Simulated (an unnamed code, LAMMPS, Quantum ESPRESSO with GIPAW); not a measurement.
# From local structure to NMR parameters in Ge7K6Li6O20

The model is a germanate glass of 39 atoms, Ge7K6Li6O20, relaxed by DFT.

```
Ge K Li O
1.0
     8.88467    0.35265   -0.04353
     0.35265    8.59766    0.37800
    -0.04353    0.37800    8.03418
Ge K Li O
7 6 6 20
Direct
  0.19613 0.78106 0.20151
  0.72047 0.07619 0.77482
  0.71822 0.49590 0.30899
  0.93022 0.07831 0.22359
  0.51186 0.29263 0.05953
  0.26601 0.59532 0.88232
  0.98839 0.24232 0.53952
  0.46658 0.37092 0.60996
  0.55593 0.85117 0.11671
  0.81576 0.79643 0.53293
  0.15162 0.20917 0.91665
  0.81700 0.46502 0.86187
  0.31120 0.95700 0.65897
  0.25820 0.08374 0.28779
  0.15904 0.53175 0.52510
  0.87487 0.79661 0.05079
  0.02036 0.48317 0.15751
  0.62993 0.12817 0.37628
  0.41022 0.69802 0.46987
  0.29137 0.76294 0.00046
  0.38814 0.15804 0.12731
  0.04306 0.92501 0.12168
  0.43863 0.46646 0.93649
  0.60791 0.33716 0.24800
  0.85379 0.40149 0.46883
  0.09662 0.52016 0.93195
  0.59619 0.08572 0.60279
  0.31748 0.86928 0.33189
  0.75921 0.88704 0.86538
  0.16061 0.30934 0.59027
  0.13597 0.60970 0.29965
  0.29007 0.64660 0.66700
  0.95486 0.26303 0.13295
  0.76177 0.99731 0.26704
  0.03893 0.07586 0.42307
  0.60010 0.60916 0.43101
  0.64327 0.22522 0.90718
  0.80618 0.59881 0.14751
  0.90139 0.15994 0.72599
```

Atoms are numbered through the whole cell, in this order.

| atom | surroundings | further | mean bond (Å) | bridge angle (°) |
| --- | --- | --- | --- | --- |
| Ge1 | Ge[4] | next 2 Ge | 1.794 | 126 |
| Ge2 | Ge[4] | next 2 Ge | 1.792 | 144 |
| Ge3 | Ge[4] | next 2 Ge | 1.791 | 143 |
| Ge4 | Ge[4] | next 2 Ge | 1.790 | 123 |
| Ge5 | Ge[4] | next 3 Ge | 1.783 | 144 |
| Ge6 | Ge[4] | next 2 Ge | 1.790 | 132 |
| Ge7 | Ge[4] | next 3 Ge | 1.788 | 133 |
| K8 | K[7] | - | 2.862 | - |
| K9 | K[7] | - | 2.841 | - |
| K10 | K[5] | - | 2.948 | - |
| K11 | K[6] | - | 2.735 | - |
| K12 | K[7] | - | 2.930 | - |
| K13 | K[6] | - | 2.964 | - |
| Li14 | Li[3] | - | 1.990 | - |
| Li15 | Li[3] | - | 1.940 | - |
| Li16 | Li[3] | - | 1.956 | - |
| Li17 | Li[4] | - | 2.016 | - |
| Li18 | Li[3] | - | 1.896 | - |
| Li19 | Li[3] | - | 1.896 | - |

Estimate the calculated NMR parameters of the sites listed (PBE; shieldings by GIPAW, field gradients by a separate PAW run).

Reference lines, from the same functional and files: 7Li: δ = (88.02 − σ), zero at aqueous Li+, fitted to 7 measured sites in Li2CO3, Li2O, Li2S, Li2Si2O5, Li3PO4, LiF and SrLi2SiO4, with a scatter of 0.56 ppm (standard error over the points kept). Those crystals were relaxed in atoms and cell by the unnamed code on the PAW set used for this model (soft_1). The σ that goes into the line is σ_iso plus the shape term of a spherical sample, 8.0 ppm here.

σ_iso holds no macroscopic shape term. C_Q is for 73Ge, 39K and 7Li.

| atom | σ_iso (ppm) | span (ppm) | δ_iso (ppm) | C_Q (MHz) | η_Q |
| --- | --- | --- | --- | --- | --- |
| Ge1 | 1287 | 336 | - | 38.3 | 0.95 |
| Ge2 | 1312 | 409 | - | 48.9 | 0.69 |
| Ge3 | 1321 | 421 | - | 51.1 | 0.61 |
| Ge4 | 1295 | 554 | - | 68.7 | 0.50 |
| Ge5 | 1344 | 311 | - | 36.7 | 0.20 |
| Ge6 | 1301 | 363 | - | 44.4 | 0.81 |
| Ge7 | 1302 | 228 | - | 31.6 | 0.72 |
| K8 | 1140.3 | 87.8 | - | -3.62 | 0.57 |
| K9 | 1137.3 | 78.3 | - | -3.59 | 0.71 |
| K10 | 1187.2 | 44.4 | - | 2.69 | 0.71 |
| K11 | 1123.3 | 76.0 | - | -2.83 | 0.99 |
| K12 | 1173.3 | 54.2 | - | -3.36 | 0.64 |
| K13 | 1191.3 | 49.7 | - | -3.01 | 0.71 |
| Li14 | 79.77 | 14.7 | 0.26 | -0.426 | 0.47 |
| Li15 | 79.28 | 15.8 | 0.74 | -0.429 | 0.29 |
| Li16 | 80.28 | 12.5 | -0.25 | -0.329 | 0.50 |
| Li17 | 79.99 | 8.9 | 0.04 | -0.149 | 0.63 |
| Li18 | 78.98 | 16.5 | 1.05 | -0.390 | 0.54 |
| Li19 | 79.19 | 17.7 | 0.84 | -0.453 | 0.26 |

The 39K shift (read from the shieldings) falls as the mean bond lengthens (correlation -0.95 over 6 atoms). The 7Li shift falls as the mean bond lengthens (correlation -0.77 over 6 atoms). Over the 7 sites of class Ge[4], σ_iso rises with the mean bridging angle, by 1.8 ppm for each degree (correlation +0.84; few points, so a rough guide). A cell this small, quenched at 20 K/ps, samples local units but gives no reliable shares of them. Strain and the lack of motion tend to raise the couplings of tetrahedral and modifier sites above measured ones. The response used a single k-point, (¼, ¼, ¼). In tests on three oxide cells of about 25 atoms that left errors of 1 to 3.5 ppm on Si and Al, under 1 ppm on B, Li and H and 5 to 12 ppm on O (r.m.s., against a shifted 2×2×2 mesh); other nuclei were not tested. Spans missed by up to 10 ppm on Si and Al and by tens of ppm on O, so none are given for anions.

Wall times in the study that this comes from, which may hold more runs than are used here (PBE, K6Li6Ge7O20, 39 atoms), on shared hosts:

| program | run | k-mesh | cutoff | hardware | wall time |
| --- | --- | --- | --- | --- | --- |
| unnamed code | SCF and fields at the nuclei | 2×2×2 | 420 eV | 4 threads of Arm Neoverse V2 | 27 s |

Each time is that of one step. Some steps read the files of earlier runs, which need not all be listed here.

[Logs are printed without paths, hosts, clocks, repeated set-up lines and the standing remarks that a program may print on its own settings, such as how far it seeks lower states.]

[Hosts, paths, dates, database ids (printed as entryN), source tags and the programs' standing remarks are cut or masked in the printed files.]

[Where a shifted k mesh is named, it is that of the shielding runs; field gradients and relaxations by the unnamed code can have run on the unshifted mesh.]

[This study's Quantum ESPRESSO runs used a patched development version (8.0dev).]
